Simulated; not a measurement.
# A HfS2/SnS2 heterostructure: alignment and tunnelling, part 4 of 4

Wanted: offsets, T(E) and decay with thickness for HfS2/SnS2. The lead is HfS2 1T layers and the layer set into it SnS2 1T layers, on a common net of side 3.655 Å (+0.7 % and -0.7 % against typed lattice constants near PBE's). Layer spacings come from each crystal relaxed along the normal on that net, and the joins take the mean spacing. The first steps treat the bulk crystals alone.

PBE+D3(BJ) DFT, plane waves, PAW files (the session's first sound run).

So far. Step 8 (Band offsets): The valence offset is -0.37 eV. Inside the windows the averaged potential varies by 0.003 eV at most, within the program's limit of 0.03 eV. By hand: the valence edge lies +3.246 eV from the mean potential in the first crystal and +1.342 eV in the second, and the means differ by +1.531 eV across the join, so the offset is (+1.342) − (+3.246) + (+1.531) = -0.373 eV. Step 10 (Relaxing the interfaces): The largest force component on a free atom ends at 0.013 eV/Å.

**11. T(E) with relaxed joins, stack HfS2 12 / SnS2 6, barrier thickness 11.66 Å (continued)**

Level of this step: PBE DFT, plane waves, PAW files; ballistic transmission by layer matching, the first crystal as both leads.

One spin. Transmission, mean over the listed wavevectors against energy, zero at the Fermi level:

| energy (eV) | transmission, mean over the listed wavevectors |
| --- | --- |
| -1.96 | 0.586 |
| -1.84 | 0.559 |
| -1.72 | 0.535 |
| -1.60 | 0.988 |
| -1.48 | 0.919 |
| -1.36 | 0.856 |
| -1.24 | 0.474 |
| -1.12 | 0.458 |
| -1.00 | 0.434 |
| -0.88 | 0.397 |
| -0.76 | 0.343 |
| -0.64 | 0.264 |
| -0.52 | 0.159 |
| -0.40 | 0.0314 |
| -0.28 | 0 |
| -0.16 | 0 |
| -0.04 | 0 |
| 0.02 | 0 |
| 0.08 | 0 |
| 0.20 | 0 |
| 0.26 | 0 |
| 0.38 | 0 |
| 0.50 | 0 |
| 0.62 | 0.0222 |
| 0.74 | 0 |
| 0.86 | 0 |
| 0.98 | 0 |
| 1.10 | 0 |
| 1.22 | 0 |
| 1.34 | 5.0e-11 |
| 1.46 | 0 |
| 1.58 | 0 |
| 1.70 | 0 |
| 1.82 | 0 |
| 1.94 | 0 |
| 2.06 | 0 |
| 2.18 | 0.183 |
| 2.24 | 0.447 |
| 2.30 | 0 |
| 2.42 | 0 |

At the listed wavevectors the lead's channels close after -0.40 eV and open again at +0.56 eV (grid energies). At +0.76 eV, 0.2 eV over the upper of these grid energies, the mean transmission is 0, and at -0.60 eV it is 0.23. In the worse lead the potential repeats within 1.9 meV, which the program lets pass.

**12. A repeat with changed settings**

This step: PBE DFT, plane waves, PAW files; ballistic transmission by layer matching, the first crystal as both leads; changed: output.transmission.leads = [[0, 7], [1, 14]].

System of this step: HfS2 (12) / SnS2 (3). The cell holds 15 atoms: 10 S, 4 Hf and 1 Sn. Its edges and angles: a = 3.655 Å, b = 3.655 Å, c = 28.751 Å, α = 90.0°, β = 90.0°, γ = 120.0°. Regions: 0: HfS2, 12 atoms (8 S and 4 Hf); 1: SnS2, 3 atoms (2 S and 1 Sn). The structure's axis is c.

This run repeats an earlier one, its twin (the barrier run, HfS2 12 / SnS2 3), with one setting changed (output.transmission.leads; files written aside). The setting was drawn as a possible misstep, on purpose. Where the input is shown as a difference, that is against the step before, not the twin.

The input, input.yaml:

```yaml
crystal:
  lattice:
    - [3.655, 0.0, 0.0]
    - [-1.8275, 3.1653228508, 0.0]
    - [0.0, 0.0, 28.7506667843]
  atoms:
    - { symbol: S, position: [0.3333333333, 0.6666666667, 0.0] }
    - { symbol: Hf, position: [0.0, 0.0, 0.0498598867] }
    - { symbol: S, position: [0.6666666667, 0.3333333333, 0.0997197734] }
    - { symbol: S, position: [0.3333333333, 0.6666666667, 0.1993067712] }
    - { symbol: Hf, position: [0.0, 0.0, 0.2491666579] }
    - { symbol: S, position: [0.6666666667, 0.3333333333, 0.2990265447] }
    - { symbol: S, position: [0.3333333333, 0.6666666667, 0.3986135425] }
    - { symbol: Hf, position: [0.0, 0.0, 0.4484734292] }
    - { symbol: S, position: [0.6666666667, 0.3333333333, 0.4983333159] }
    - { symbol: S, position: [0.3333333333, 0.6666666667, 0.5979203137] }
    - { symbol: Hf, position: [0.0, 0.0, 0.6477802004] }
    - { symbol: S, position: [0.6666666667, 0.3333333333, 0.6976400871] }
    - { symbol: S, position: [0.3333333333, 0.6666666667, 0.7972257409] }
    - { symbol: Sn, position: [0.0, 0.0, 0.8488200436] }
    - { symbol: S, position: [0.6666666667, 0.3333333333, 0.9004143462] }
kpoints:
  mp_grid: { grid: [8, 8, 1] }
scf:
  occupations: { method: fermi_dirac, width: 0.02585 }
  max_iter: 120
hamiltonian:
  xc: pbe
output:
  eigenvalues: true
  transmission:
    leads: [[0, 7], [1, 14]]
    kpoints: [[0.0, 0.0], [0.0, 0.5]]
    e_range: [-1.96, 2.44]
    de: 0.06
  write_potential: true
  write_density: true
  volumetric_format: npy
```

Launch:

```sh
dft run input.yaml --threads 4 --pin off --max-ram 8192MiB --backend cpu --events-out ev --progress --plain --runs-dir out
```

Numbers of over 12 decimals in the logs are rounded to 6 here.

The program printed:

```text
Error: inconsistent input (output.transmission.leads, crystal): the sites of the lead [0, 7] differ in their species, or no multiple of their step up to half the cell repeats the moments and Hubbard potentials there.
List the leads and leave barriers out. Name each by two sites of one ion a step apart, counted from 0. A search, which can't tell a lead from a barrier or a film with its gap, finds:
  [4, 7]  S2Hf1, period 5.7302 Å from a height of 4.30 Å
```

Elapsed: 0.06 s, on 4 threads of Arm Neoverse V2, shared host; peak memory 0.099 GiB.

The input was rejected at the start.

The program's message: “Error: inconsistent input (output.transmission.leads, crystal): the sites of the lead [0, 7] differ in their species, or no multiple of their step up to half the cell repeats the moments and Hubbard p …”

The change that led to it: output.transmission.leads = [[0, 7], [1, 14]].

**13. The same cell, other settings**

This step: PBE DFT, plane waves, PAW files; ballistic transmission by layer matching, the first crystal as both leads; changed: crystal.atoms[0].position = [0.66666667, 0.33333333, 0.09971977].

This run repeats an earlier one, its twin (the barrier run, HfS2 12 / SnS2 3), with one setting changed (starting moments or atoms; files written aside). The setting was drawn as a possible misstep, on purpose. Where the input is shown as a difference, that is against the step before, not the twin.

Edit input.yaml of step 12 so:

```diff
@@ -6,3 +6,3 @@
   atoms:
-    - { symbol: S, position: [0.3333333333, 0.6666666667, 0.0] }
+    - { symbol: S, position: [0.66666667, 0.33333333, 0.09971977] }
     - { symbol: Hf, position: [0.0, 0.0, 0.0498598867] }
@@ -31,3 +31,3 @@
   transmission:
-    leads: [[0, 7], [1, 14]]
+    leads: [[4, 7]]
     kpoints: [[0.0, 0.0], [0.0, 0.5]]
```

The program printed:

```text
Error: atoms 0 (S) and 2 (S) coincide: fractional positions [0.66666667, 0.33333333, 0.09971977] and [0.6666666667, 0.3333333333, 0.0997197734] are 1.00e-7 Å apart, within the symmetry tolerance 1e-5 (fractional) on every axis — remove the duplicate or separate the sites (indices count the expanded atom list at the failing check: the typed cell's during the `space_group:` round-trip, otherwise the final one with `supercell:` and `defects:` applied)
```

Wall time 0.02 s (4 threads); peak memory 0.033 GiB.

The program refused the input before any cycle.

The program's message: “Error: atoms 0 (S) and 2 (S) coincide: fractional positions [0.66666667, 0.33333333, 0.09971977] and [0.6666666667, 0.3333333333, 0.0997197734] are 1.00e-7 Å apart, within the symmetry tolerance 1e-5 …”

The change that led to it: crystal.atoms[0].position = [0.66666667, 0.33333333, 0.09971977].

**14. Summary of results**

| Quantity | Value |
| --- | --- |
| valence-band offset (barrier less lead) | -0.373 eV |
| conduction-band offset (barrier less lead) | -0.0274 eV |

In words: On joins as laid the valence offset is -0.37 eV and the conduction offset -0.03 eV. One of the offsets is close to zero. The offsets join the lowest edges, whatever their valley, so carriers of one wavevector can meet a higher barrier. A semilocal functional narrows gaps, and that error enters the offsets. The transmission is the mean over the listed wavevectors alone, without spin-orbit coupling.

[Logs are printed without paths, hosts, clocks, repeated set-up lines and the standing remarks that a program may print on its own settings, such as how far it seeks lower states.]

[Hosts, paths, dates, database ids (printed as entryN), source tags and the programs' standing remarks are cut or masked in the printed files.]
